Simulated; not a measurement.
# I(V) of Tc(0001) / 5.0 Å vacuum / Zn(0001)

How does Tc(0001) / 5.0 Å vacuum / Zn(0001) conduct as the bias rises, and where does the voltage fall?

Method: plane-wave DFT, LDA, PAW files; density and current solved under bias between two reservoirs (Landauer), atoms on ideal sites; PAW set dft+soft_1.

## 1. The starting structure

The cell holds 23 atoms: 12 Tc and 11 Zn. Its edges and angles: a = 2.740 Å, b = 2.740 Å, c = 66.583 Å, α = 90.0°, β = 90.0°, γ = 120.0°. It derives from Tc and Zn. Regions: left lead, 12 atoms (12 Tc); right lead, 11 atoms (11 Zn). Vacuum lies along c.

## 2. Current against voltage

The density is solved on a 8×8 mesh with one point along the slab's normal, since vacuum closes the cell; the transmission takes a finer 18×18 mesh, because tunnelling weighs small parts of the zone. The current is taken at 300 K, and the energy step of 0.036 eV resolves that Fermi function; the density is filled with the wider smearing of 0.1 eV, which the coarser mesh needs. The outer part of each lead acts as a reservoir. Both signs of the bias are run because the two electrodes differ.

Contents of input.yaml:

```yaml
crystal:
  lattice:
    - [2.74, 0.0, 0.0]
    - [-1.37, 2.3729096064, 0.0]
    - [0.0, 0.0, 66.5834958596]
  atoms:
    - { symbol: Tc, position: [0.3333333333, 0.6666666667, 0.1051311576] }
    - { symbol: Tc, position: [0.6666666667, 0.3333333333, 0.1381573599] }
    - { symbol: Tc, position: [0.3333333333, 0.6666666667, 0.1711835621] }
    - { symbol: Tc, position: [0.6666666667, 0.3333333333, 0.2042097644] }
    - { symbol: Tc, position: [0.3333333333, 0.6666666667, 0.2372359666] }
    - { symbol: Tc, position: [0.6666666667, 0.3333333333, 0.2702621688] }
    - { symbol: Tc, position: [0.3333333333, 0.6666666667, 0.3032883711] }
    - { symbol: Tc, position: [0.6666666667, 0.3333333333, 0.3363145733] }
    - { symbol: Tc, position: [0.3333333333, 0.6666666667, 0.3693407756] }
    - { symbol: Tc, position: [0.6666666667, 0.3333333333, 0.4023669778] }
    - { symbol: Tc, position: [0.3333333333, 0.6666666667, 0.43539318] }
    - { symbol: Tc, position: [0.6666666667, 0.3333333333, 0.4684193823] }
    - { symbol: Zn, position: [0.6666666667, 0.3333333333, 0.5435130663] }
    - { symbol: Zn, position: [0.3333333333, 0.6666666667, 0.5786486439] }
    - { symbol: Zn, position: [0.6666666667, 0.3333333333, 0.6137842215] }
    - { symbol: Zn, position: [0.3333333333, 0.6666666667, 0.6489197991] }
    - { symbol: Zn, position: [0.6666666667, 0.3333333333, 0.6840553767] }
    - { symbol: Zn, position: [0.3333333333, 0.6666666667, 0.7191909543] }
    - { symbol: Zn, position: [0.6666666667, 0.3333333333, 0.7543265319] }
    - { symbol: Zn, position: [0.3333333333, 0.6666666667, 0.7894621095] }
    - { symbol: Zn, position: [0.6666666667, 0.3333333333, 0.8245976871] }
    - { symbol: Zn, position: [0.3333333333, 0.6666666667, 0.8597332647] }
    - { symbol: Zn, position: [0.6666666667, 0.3333333333, 0.8948688424] }
kpoints:
  mp_grid: { grid: [8, 8, 1] }
hamiltonian:
  xc: lda
  pseudopotentials: { kind: paw, paw: { Zn: "soft_1/Zn.paw" }, xc_functional: pbe }
scf:
  occupations: { method: fermi_dirac, width: 0.1 }
  max_iter: 80
output:
  current_voltage:
    leads: [[5, 7], [16, 18]]
    bias: [0.5, -0.5, 1.0, -1.0]
    kmesh: [18, 18]
    de: 0.036
    electrode_ends: [11, 12]
  write_potential: true
  write_density: true
  volumetric_format: npy
  elf: true
```

On the command line:

```sh
> dft run input.yaml --threads 4 --pin off --max-ram 15360MiB --backend cpu --events-out ev --progress --plain --runs-dir out
```

Numbers of over 12 decimals in the logs are rounded to 6 here.

Log:

```text
Engine: dft, aarch64-unknown-linux-gnu
Pseudopotentials: kind: paw
Pseudopotential: Tc, paw, valence charge 15, recommended cutoff 500 eV (normal), Tc.paw
Pseudopotential: Zn, paw, valence charge 12, recommended cutoff 420 eV (normal), soft_1/Zn.paw
Functional definition: SPW92
  exchange = slater_x
  correlation = pw_c
Crystal: 23 atoms, lattice volume = 432.911 Å³
Basis set: ecut = 500 eV, 10707 PW (Γ)
Bands: 188, of which v1, the nominal top of the filled ones, is band 156 counted from 1 (155 counted from 0)
Symmetry: 6 space group operations
Space group: P3m1 (ITA 156), of the structure as read, at distance tolerance 7.6e-5 Å
k-points: 10 of 64 (time reversal used)
Non-local potential: Tc, projectors of the file, l = 0: 3, l = 1: 3, l = 2: 2, l = 3: 2
Non-local potential: Zn, projectors of the file, l = 0: 2, l = 1: 2, l = 2: 3, l = 3: 1
PAW form: soft (Blöchl's): semilocal exchange-correlation on the pseudo side does not see the compensation charge
PAW frozen core: Tc, regenerated for the run's functional, and the local potential with it (the file was generated under x = pbe(κ = 0.804, μ = 0.219515), c = pbe(β = 0.066725))
PAW frozen core: Zn, regenerated for the run's functional, and the local potential with it (the file was generated under x = pbe(κ = 0.804, μ = 0.219515), c = pbe(β = 0.066725))
PAW one-centre angular grid: Tc, 590 points (default); XC on 64 Gauss nodes
PAW one-centre angular grid: Zn, 590 points (default); XC on 64 Gauss nodes
Initial wavefunctions: pseudopotential atomic-orbital guess
Functional: x = slater, c = lda
SCF iter   1: F=—  HF=-99117.237975 eV  |F-HF|=—  |Δ(HF+E_count)|=         —  Δρ=9.65e-2  dr2=1.64e4  ethr=3.10e-3  ⟨swp⟩=7.4  Hψ=8480  notcnv=0  defer=7
preconditioner: auto → LDOS  [metal: Δε(μ)=0.017 eV  Ē_g=5.660 eV  σ=0.100 eV  W_gap=0.04  n_scr=54 (ndim 8)  ℏωp=26.2 eV  f_vac=0.188  D(μ)=12.86/eV (n_scr^D=48)  β→1.0]
SCF iter   2: F=—  HF=-99083.671564 eV  |F-HF|=—  |Δ(HF+E_count)|=    3.36e1  Δρ=4.08e-2  dr2=1.90e2  ethr=3.10e-3  ⟨swp⟩=3.7  Hψ=4183  notcnv=0  defer=38
SCF iter   3: F=—  HF=-99081.415882 eV  |F-HF|=—  |Δ(HF+E_count)|=    2.26e0  Δρ=2.71e-2  dr2=9.15e0  ethr=3.10e-3  ⟨swp⟩=3.7  Hψ=3767  notcnv=0  defer=23
SCF iter   4: F=—  HF=-99081.378084 eV  |F-HF|=—  |Δ(HF+E_count)|=   3.78e-2  Δρ=2.81e-2  dr2=2.01e0  ethr=2.93e-3  ⟨swp⟩=2.7  Hψ=3631  notcnv=0  defer=27
SCF iter   5: F=—  HF=-99080.589463 eV  |F-HF|=—  |Δ(HF+E_count)|=   7.89e-1  Δρ=5.16e-3  dr2=1.46e-1  ethr=6.46e-4  ⟨swp⟩=2.7  Hψ=3539  notcnv=0  defer=27
SCF iter   6: F=—  HF=-99080.558651 eV  |F-HF|=—  |Δ(HF+E_count)|=   3.08e-2  Δρ=1.59e-3  dr2=3.00e-2  ethr=4.70e-5  ⟨swp⟩=2.1  Hψ=3076  notcnv=0  defer=27
SCF iter   7: F=—  HF=-99080.555790 eV  |F-HF|=—  |Δ(HF+E_count)|=   2.86e-3  Δρ=4.13e-4  dr2=7.81e-3  ethr=9.62e-6  ⟨swp⟩=2.0  Hψ=2850  notcnv=0  defer=27
SCF iter   8: F=—  HF=-99080.555602 eV  |F-HF|=—  |Δ(HF+E_count)|=   1.88e-4  Δρ=1.65e-4  dr2=1.35e-3  ethr=2.50e-6  ⟨swp⟩=1.8  Hψ=2212  notcnv=0  defer=27
SCF iter   9: F=—  HF=-99080.555581 eV  |F-HF|=—  |Δ(HF+E_count)|=   2.08e-5  Δρ=6.29e-5  dr2=1.03e-4  ethr=4.34e-7  ⟨swp⟩=2.0  Hψ=2794  notcnv=0  defer=27
SCF iter  10: F=—  HF=-99080.555588 eV  |F-HF|=—  |Δ(HF+E_count)|=   6.61e-6  Δρ=1.82e-5  dr2=2.04e-6  ethr=3.31e-8  ⟨swp⟩=1.9  Hψ=2105  notcnv=0  defer=27
SCF iter  11: F=—  HF=-99080.556872 eV  |F-HF|=—  |Δ(HF+E_count)|=   1.28e-3  Δρ=9.11e-6  dr2=3.29e-7  ethr=6.53e-10  ⟨swp⟩=2.8  Hψ=3343  notcnv=0  defer=27
SCF iter  12: F=-99080.556872 eV  HF=-99080.556872 eV  |F-HF|=7.08e-8  |Δ(HF+E_count)|=   7.25e-8  Δρ=3.98e-6  dr2=6.00e-8  ethr=3.21e-11  ⟨swp⟩=13.9  Hψ=8248  notcnv=0
SCF 1 converged in 12 iterations: F = -99080.556872 eV  dr2 = 6.00e-8
  greatest PAW one-centre occupation: 0.991 electrons in one spin orbital (limit 2), on the Tc atom at site 8 (counted from 0), in its partial waves of l = 0
bias +0 V, iteration  1: dr2 3.10e-1 eV, mean Fermi level 11.7874 eV
bias +0 V, iteration  2: dr2 2.78e-2 eV, mean Fermi level 11.7929 eV
bias +0 V, iteration  3: dr2 1.53e-3 eV, mean Fermi level 11.7947 eV
bias +0 V, iteration  4: dr2 5.46e-5 eV, mean Fermi level 11.7945 eV
bias +0 V, iteration  5: dr2 1.61e-5 eV, mean Fermi level 11.7947 eV
bias +0 V, iteration  6: dr2 5.81e-7 eV, mean Fermi level 11.7948 eV
bias +0 V, iteration  7: dr2 8.78e-8 eV, mean Fermi level 11.7948 eV
bias +0.5 V, iteration  1: dr2 1.58e2 eV, mean Fermi level 11.6633 eV
bias +0.5 V, iteration  2: dr2 1.04e0 eV, mean Fermi level 11.7833 eV
bias +0.5 V, iteration  3: dr2 6.87e-2 eV, mean Fermi level 11.7897 eV
bias +0.5 V, iteration  4: dr2 1.12e-2 eV, mean Fermi level 11.7920 eV
bias +0.5 V, iteration  5: dr2 3.80e-4 eV, mean Fermi level 11.7928 eV
bias +0.5 V, iteration  6: dr2 1.97e-5 eV, mean Fermi level 11.7928 eV
bias +0.5 V, iteration  7: dr2 9.02e-6 eV, mean Fermi level 11.7928 eV
bias +0.5 V, iteration  8: dr2 6.60e-7 eV, mean Fermi level 11.7928 eV
bias +0.5 V, iteration  9: dr2 5.57e-8 eV, mean Fermi level 11.7928 eV
bias -0.5 V, iteration  1: dr2 1.30e-2 eV, mean Fermi level 11.8013 eV
bias -0.5 V, iteration  2: dr2 8.62e-4 eV, mean Fermi level 11.7999 eV
bias -0.5 V, iteration  3: dr2 8.51e-5 eV, mean Fermi level 11.8001 eV
bias -0.5 V, iteration  4: dr2 3.08e-5 eV, mean Fermi level 11.8001 eV
bias -0.5 V, iteration  5: dr2 1.53e-5 eV, mean Fermi level 11.8001 eV
bias -0.5 V, iteration  6: dr2 5.60e-6 eV, mean Fermi level 11.8001 eV
bias -0.5 V, iteration  7: dr2 1.37e-6 eV, mean Fermi level 11.8001 eV
bias -0.5 V, iteration  8: dr2 3.93e-7 eV, mean Fermi level 11.8001 eV
bias -0.5 V, iteration  9: dr2 7.17e-8 eV, mean Fermi level 11.8001 eV
bias +1 V, iteration  1: dr2 7.98e-2 eV, mean Fermi level 11.7774 eV
bias +1 V, iteration  2: dr2 1.21e-2 eV, mean Fermi level 11.7837 eV
bias +1 V, iteration  3: dr2 1.44e-3 eV, mean Fermi level 11.7873 eV
bias +1 V, iteration  4: dr2 5.18e-4 eV, mean Fermi level 11.7875 eV
bias +1 V, iteration  5: dr2 1.04e-4 eV, mean Fermi level 11.7880 eV
bias +1 V, iteration  6: dr2 2.09e-5 eV, mean Fermi level 11.7882 eV
bias +1 V, iteration  7: dr2 2.22e-6 eV, mean Fermi level 11.7883 eV
bias +1 V, iteration  8: dr2 2.41e-7 eV, mean Fermi level 11.7883 eV
bias +1 V, iteration  9: dr2 1.78e-8 eV, mean Fermi level 11.7883 eV
bias -1 V, iteration  1: dr2 6.80e-3 eV, mean Fermi level 11.8020 eV
bias -1 V, iteration  2: dr2 9.47e-4 eV, mean Fermi level 11.8046 eV
bias -1 V, iteration  3: dr2 1.50e-4 eV, mean Fermi level 11.8075 eV
bias -1 V, iteration  4: dr2 7.51e-5 eV, mean Fermi level 11.8075 eV
bias -1 V, iteration  5: dr2 1.78e-5 eV, mean Fermi level 11.8076 eV
bias -1 V, iteration  6: dr2 4.00e-6 eV, mean Fermi level 11.8077 eV
bias -1 V, iteration  7: dr2 7.99e-7 eV, mean Fermi level 11.8077 eV
bias -1 V, iteration  8: dr2 1.02e-7 eV, mean Fermi level 11.8077 eV
bias -1 V, iteration  9: dr2 1.87e-8 eV, mean Fermi level 11.8077 eV
transmission: 150 of 1480 steps passed
transmission: 298 of 1480 steps passed
[...]
transmission: 1480 of 1480 steps passed
WARN: The output density's exchange-correlation potential varies sharply where the density is thin. Do not read a vacuum level from v_tot or v_xc, or from such a field of the output density. On a cell that repeats whose density bears no net charge and no dipole along the vacuum's axis use v_es (v_loc + v_h of the components); under efield.dipole_correction with no amplitude use v_es + v_field, which holds any externa [...]
SCF converged after 12 iterations
Free energy (F): -99080.556872 eV
Harris-Foulkes:  -99080.556872 eV  (|F-HF|=7.08e-8)
Internal energy: -99080.091430 eV  (E = F + TS)
E sigma→0 (E₀):  -99080.324151 eV
Entropy (-TS):   -0.465443 eV (-20.237 meV/atom)
Fermi energy:    11.778851 eV
--- Per-component energies (eV) ---
  E_band       = -1819.404808
  E_kinetic    = 9090.101732
  E_local      = -529512.540566  (includes V_loc(G=0)·N_el)
  E_nonlocal   = 12530.065877
  E_hartree    = 258135.865557
  E_xc         = -3702.086677
  E_vxc        = -4089.509732  (∫ρ·V_xc dr)
  E_paw        = -58022.153966  (= ΣΔE_a)
  E_vpaw       = -6109.158251  (= ΣTr[D̂ρ^β])
  E_aug_tail   = 0.000854  (compensation charges beyond the density's cutoff)
  E_ewald      = 212377.386527
  E_core_change = 23.269232  (= ΣΔE_core)
  E_smearing   = -0.465443  (= −TS)
  E_closure    = -0.000000  (closes the sum)
  Σ components = -99080.556872   (vs F -99080.556872, Δ=0.00e0)
--- Band table (eV; the first three rows and the last of 10) ---
  k-point 0: bands = [... 152 lower, 10.5094, 10.6478, 10.6478, 10.7716, 10.7716, 10.8772, 10.8772, 10.9653, ... 28 higher]
  k-point 1: bands = [... 152 lower, 10.6889, 10.7735, 10.7942, 10.9213, 10.9675, 11.0341, 11.0581, 11.1922, ... 28 higher]
  k-point 2: bands = [... 152 lower, 11.1103, 11.1778, 11.2414, 11.3351, 11.4719, 11.5748, 11.8130, 12.0211, ... 28 higher]
  k-point 9: bands = [... 152 lower, 11.6376, 11.7380, 11.8048, 11.9133, 11.9205, 12.2385, 12.7315, 12.7959, ... 28 higher]
--- Current–voltage curve ---
  leads      : [5, 7] from 7.00 to 31.19 and [16, 18] from 36.19 to 59.58 Å, reservoirs outside 22.39 and 44.70
  electrodes : end at 31.19 and 36.19 Å
  density    : 218 bands, filled at a thermal energy of 1.000e-1 eV; current at 300 K
  bias (V)   current (A)   every other point   every other energy   edges, levels   drop (V)   electrons moved   misfit (meV)   iterations
        +0      0.0000e0            0.0000e0             0.0000e0        0.0000e0     +0.000            0.00e0           79.3   7
      +0.5     2.2247e-6           1.6354e-6            2.2254e-6       4.3381e-9     +0.467           5.39e-3           78.5   9
      -0.5    -2.0555e-6          -1.7926e-6           -2.0914e-6       1.0278e-8     -0.471          -6.20e-3           77.4   9
        +1     5.2487e-6           4.4497e-6            5.2431e-6       3.7423e-9     +0.936           1.16e-2           79.5   9
        -1    -4.2929e-6          -4.1629e-6           -4.2776e-6       1.5690e-8     -0.941          -1.31e-2           78.2   9
  At 0 V the conductance is 4.1267e-6 S, 6.3471e13 S/m².
```

Elapsed: 17 min, on 4 threads of Arm Neoverse V1, shared host; peak memory 3.3 GiB; 61 min of CPU time.

This step gave:

```
free energy                               : -99080.5569 eV
energy at zero smearing                   : -99080.3242 eV
Fermi energy                              : 11.78 eV
conductance at 0 V                        : 6.35e13 S/m²
conductance at 0 V per cell               : 0.05326 G₀
current at 0.5 V                          : 2.22e-6 A
voltage drop at 0.5 V                     : 0.4667 V
current at -0.5 V                         : -2.06e-6 A
voltage drop at -0.5 V                    : -0.4710 V
current at 1 V                            : 5.25e-6 A
voltage drop at 1 V                       : 0.9363 V
current at -1 V                           : -4.29e-6 A
voltage drop at -1 V                      : -0.9411 V
cell area                                 : 6.502 Å²
I/V at the lowest positive bias, per cell : 0.05743 G₀
```

Cell area 6.502 Å². Current through one cell, I against bias:

```csv
bias (V),"current through one cell, I (μA)"
-1.000,-4.29
-0.500,-2.06
0.000,0
0.500,2.22
1.000,5.25
```

Curves for up to five of the biases; the window between the two Fermi levels is ±V/2. The transmission per spin, zone mean by energy, zero at the mean Fermi level; read off at these points:

```csv
energy (eV),0 V,0.5 V,-0.5 V,1 V,-1 V
-0.792,-,-,-,0.0530,0.0236
-0.720,-,-,-,0.0488,0.0247
-0.648,-,-,-,0.0594,0.0401
-0.540,-,0.0530,0.0367,0.0499,0.0456
-0.468,-,0.0546,0.0252,0.0446,0.0421
-0.396,-,0.0697,0.0606,0.0489,0.0450
-0.324,-,0.104,0.0493,0.0554,0.0450
-0.252,0.0426,0.0854,0.0495,0.0635,0.0470
-0.144,0.0541,0.0697,0.0624,0.1000,0.0415
-0.072,0.0456,0.0569,0.0543,0.117,0.0554
-0.036,0.0524,0.0614,0.0335,0.0915,0.113
0.000,0.0476,0.0440,0.0399,0.0785,0.0686
0.072,0.0679,0.0492,0.0382,0.0778,0.0586
0.108,0.0853,0.0476,0.0433,0.0738,0.0578
0.144,0.0674,0.0476,0.0514,0.0622,0.0572
0.180,0.0717,0.0471,0.0742,0.0718,0.0569
0.252,0.0511,0.0604,0.0653,0.0636,0.0614
0.324,-,0.0882,0.0605,0.0484,0.0736
0.396,-,0.0878,0.0572,0.0516,0.0564
0.468,-,0.0554,0.0548,0.0622,0.0574
0.540,-,0.0515,0.0807,0.0969,0.0442
0.648,-,-,-,0.0598,0.0791
0.720,-,-,-,0.0564,0.0487
0.792,-,-,-,0.0694,0.0487
```

Table of open channels of the leads at 0 V, zone mean by energy, zero at the Fermi level:

```csv
energy (eV),channels left,channels right
-0.288,1.51,0.812
-0.252,1.60,0.775
-0.216,1.40,0.775
-0.180,1.47,0.775
-0.144,1.49,0.781
-0.108,1.46,0.753
-0.072,1.51,0.818
-0.036,1.51,0.818
0.000,1.51,0.855
0.036,1.51,0.929
0.072,1.56,0.948
0.108,1.49,0.892
0.144,1.40,0.892
0.180,1.47,0.929
0.216,1.41,0.910
0.252,1.45,0.873
0.288,1.38,0.948
```

Hartree potential energy less that at 0 V, planar mean against z:

```csv
z (Å),0.5 V (eV),-0.5 V (eV),1 V (eV),-1 V (eV)
0,0.00486,-0.00965,0.00484,-0.0179
5,0.233,-0.228,0.463,-0.459
10,0.248,-0.245,0.494,-0.487
15,0.246,-0.244,0.489,-0.484
20,0.237,-0.235,0.474,-0.468
25,0.222,-0.224,0.450,-0.448
30,0.208,-0.210,0.427,-0.429
35,-0.204,0.204,-0.408,0.406
40,-0.238,0.239,-0.477,0.481
45,-0.237,0.242,-0.476,0.483
50,-0.240,0.241,-0.481,0.483
55,-0.247,0.246,-0.494,0.496
60,-0.248,0.250,-0.496,0.503
65,-0.0702,0.0632,-0.147,0.129
```

ELF in the ca plane at fractional y = 0.333, with atoms of Tc and Zn within 0.2 Å of it. It is the smooth field of the valence electrons, not physical close to the nuclei.

Ten even steps from '0' (0.00) to '9' (0.71), each cell a mean:
```
44798434333444798521100012321112333333332111
36979734434546979831100012220002245444421000
37948835544547948931000012210001245555421000
36999734433446999831100012220002244444421000
43686434343344687422100012322122333333332212
43343343465333344333210012433333332222333333
34444433576334334444210012444443322222234333
43343343454343344333210012333223332222333222
```
Columns run along c (16.0 Å, from fractional 0.39 to 0.63 of the cell), rows up along a (2.7 Å). Atoms in or near the plane, at fractional coordinates: Tc at (0.40, 0.67), Tc at (0.47, 0.67), Zn at (0.54, 0.67), Zn at (0.61, 0.67).

Electrostatic potential energy in the ca plane at fractional y = 0.333, with atoms of Tc and Zn within 0.2 Å of it. With pseudopotentials it is smooth inside the atoms' cores, unlike the true potential.

Values in eV, 5 rows by 16 columns, each cell a mean:
```
-10 -52   7   8   8 -52 -10  15  16  11 -28  -2  12  12   1 -30
-31 -88   4  12   4 -88 -31  15  16   8 -54 -14  13  13  -9 -57
 -9 -50   7   7   8 -50  -9  15  16  12 -27  -1  11  11   2 -28
 10   5   9  -8   9   5  11  16  16  15   8  12   4   2  12   8
 10   5   9  -8   9   5  11  16  16  15   9  12   4   3  12   8
```
Columns run along c (16.0 Å, from fractional 0.39 to 0.63 of the cell; values clipped at the 3rd and 97th percentile), rows up along a (2.7 Å). Atoms in or near the plane, at fractional coordinates: Tc at (0.40, 0.67), Tc at (0.47, 0.67), Zn at (0.54, 0.67), Zn at (0.61, 0.67).

Valence density in the ca plane at fractional y = 0.333, with atoms of Tc and Zn within 0.2 Å of it. It is the smooth field of the valence electrons, not physical close to the nuclei.

Ten steps, logarithmic in the rise over the least value, from '0' (0 e/Å³) to '9' (30 e/Å³), each cell a mean:
```
12454311121112455310000000013431001111012342
24666421111113666410000000127862100110013785
24666521111124666520000000138973100000014896
13666421111113566410000000026752101110013675
12344211222112344210000000012321001111011232
11222111333211222100000000001110011221001111
11111112343211111100000000001110011221000111
11222111233111222100000000001111011211001111
```
Columns run along c (16.0 Å, from fractional 0.39 to 0.63 of the cell), rows up along a (2.7 Å). Atoms in or near the plane, at fractional coordinates: Tc at (0.40, 0.67), Tc at (0.47, 0.67), Zn at (0.54, 0.67), Zn at (0.61, 0.67).

The biased cycles converged, and the potential of a lead differs from one period to the next by at most 79 meV, more than the few hundredths of an eV wanted.

By hand: at 1 V the transmission averages 0.0673 per spin between −V/2 and V/2, so I ≈ G0 T V = 7.748×10⁻⁵ S × 0.0673 × 1 V = 5.2e-6 A, against 5.2e-6 A from the program's sum.

## 3. Slope of the curve

This step: plane-wave DFT, LDA, PAW files; density and current solved under bias between two reservoirs (Landauer), differences of the sweep; PAW set dft+soft_1.

Table of dI/dV by differences by bias:

```csv
bias (V),dI/dV by differences (G0 a cell)
-0.750,0.0578
-0.250,0.0531
0.250,0.0574
0.750,0.0781
```

Rectification, by row:

```csv
|V| (V),I(+V) / |I(-V)|
0.5,1.082
1,1.223
```

## 4. What came out

* conductance at 0 V: 6.3e13 S/m²
* current density at -1 V: -6.60e13 A/m²
* current density at -0.5 V: -3.16e13 A/m²
* current density at 0.5 V: 3.42e13 A/m²
* current density at 1 V: 8.07e13 A/m²
* voltage drop at 1 V: 0.936 V

What this shows: The junction passes 8.1e13 A/m² at 1 V and has a conductance of 6.3e13 S/m² at 0 V. With 0.053 G0 per surface cell the junction lies between tunnelling and contact. 93.6 % of the bias falls between the cuts in the two leads at 1 V, the rest at the reservoirs. From 0.5 to 1 V in size, I/V changes by a factor of 1.2 on the positive branch (superlinear) and 1.0 on the negative one (near linear). At ±1 V the two directions differ by 22 % (6.9 % on the half mesh), too little to show a rectification. The leads' potential fails to repeat by up to 79 meV, more than the few hundredths of an eV wanted. On every other k-point the current differs by up to 26 % (at 0.5 V), so the mesh isn't converged. Zn(0001) is stretched by 2.8 % in plane to fit Tc(0001), at its own atomic volume.

[Logs are printed without paths, hosts, clocks, repeated set-up lines and the standing remarks that a program may print on its own settings, such as how far it seeks lower states.]

[Hosts, paths, dates, database ids (printed as entryN), source tags and the programs' standing remarks are cut or masked in the printed files.]
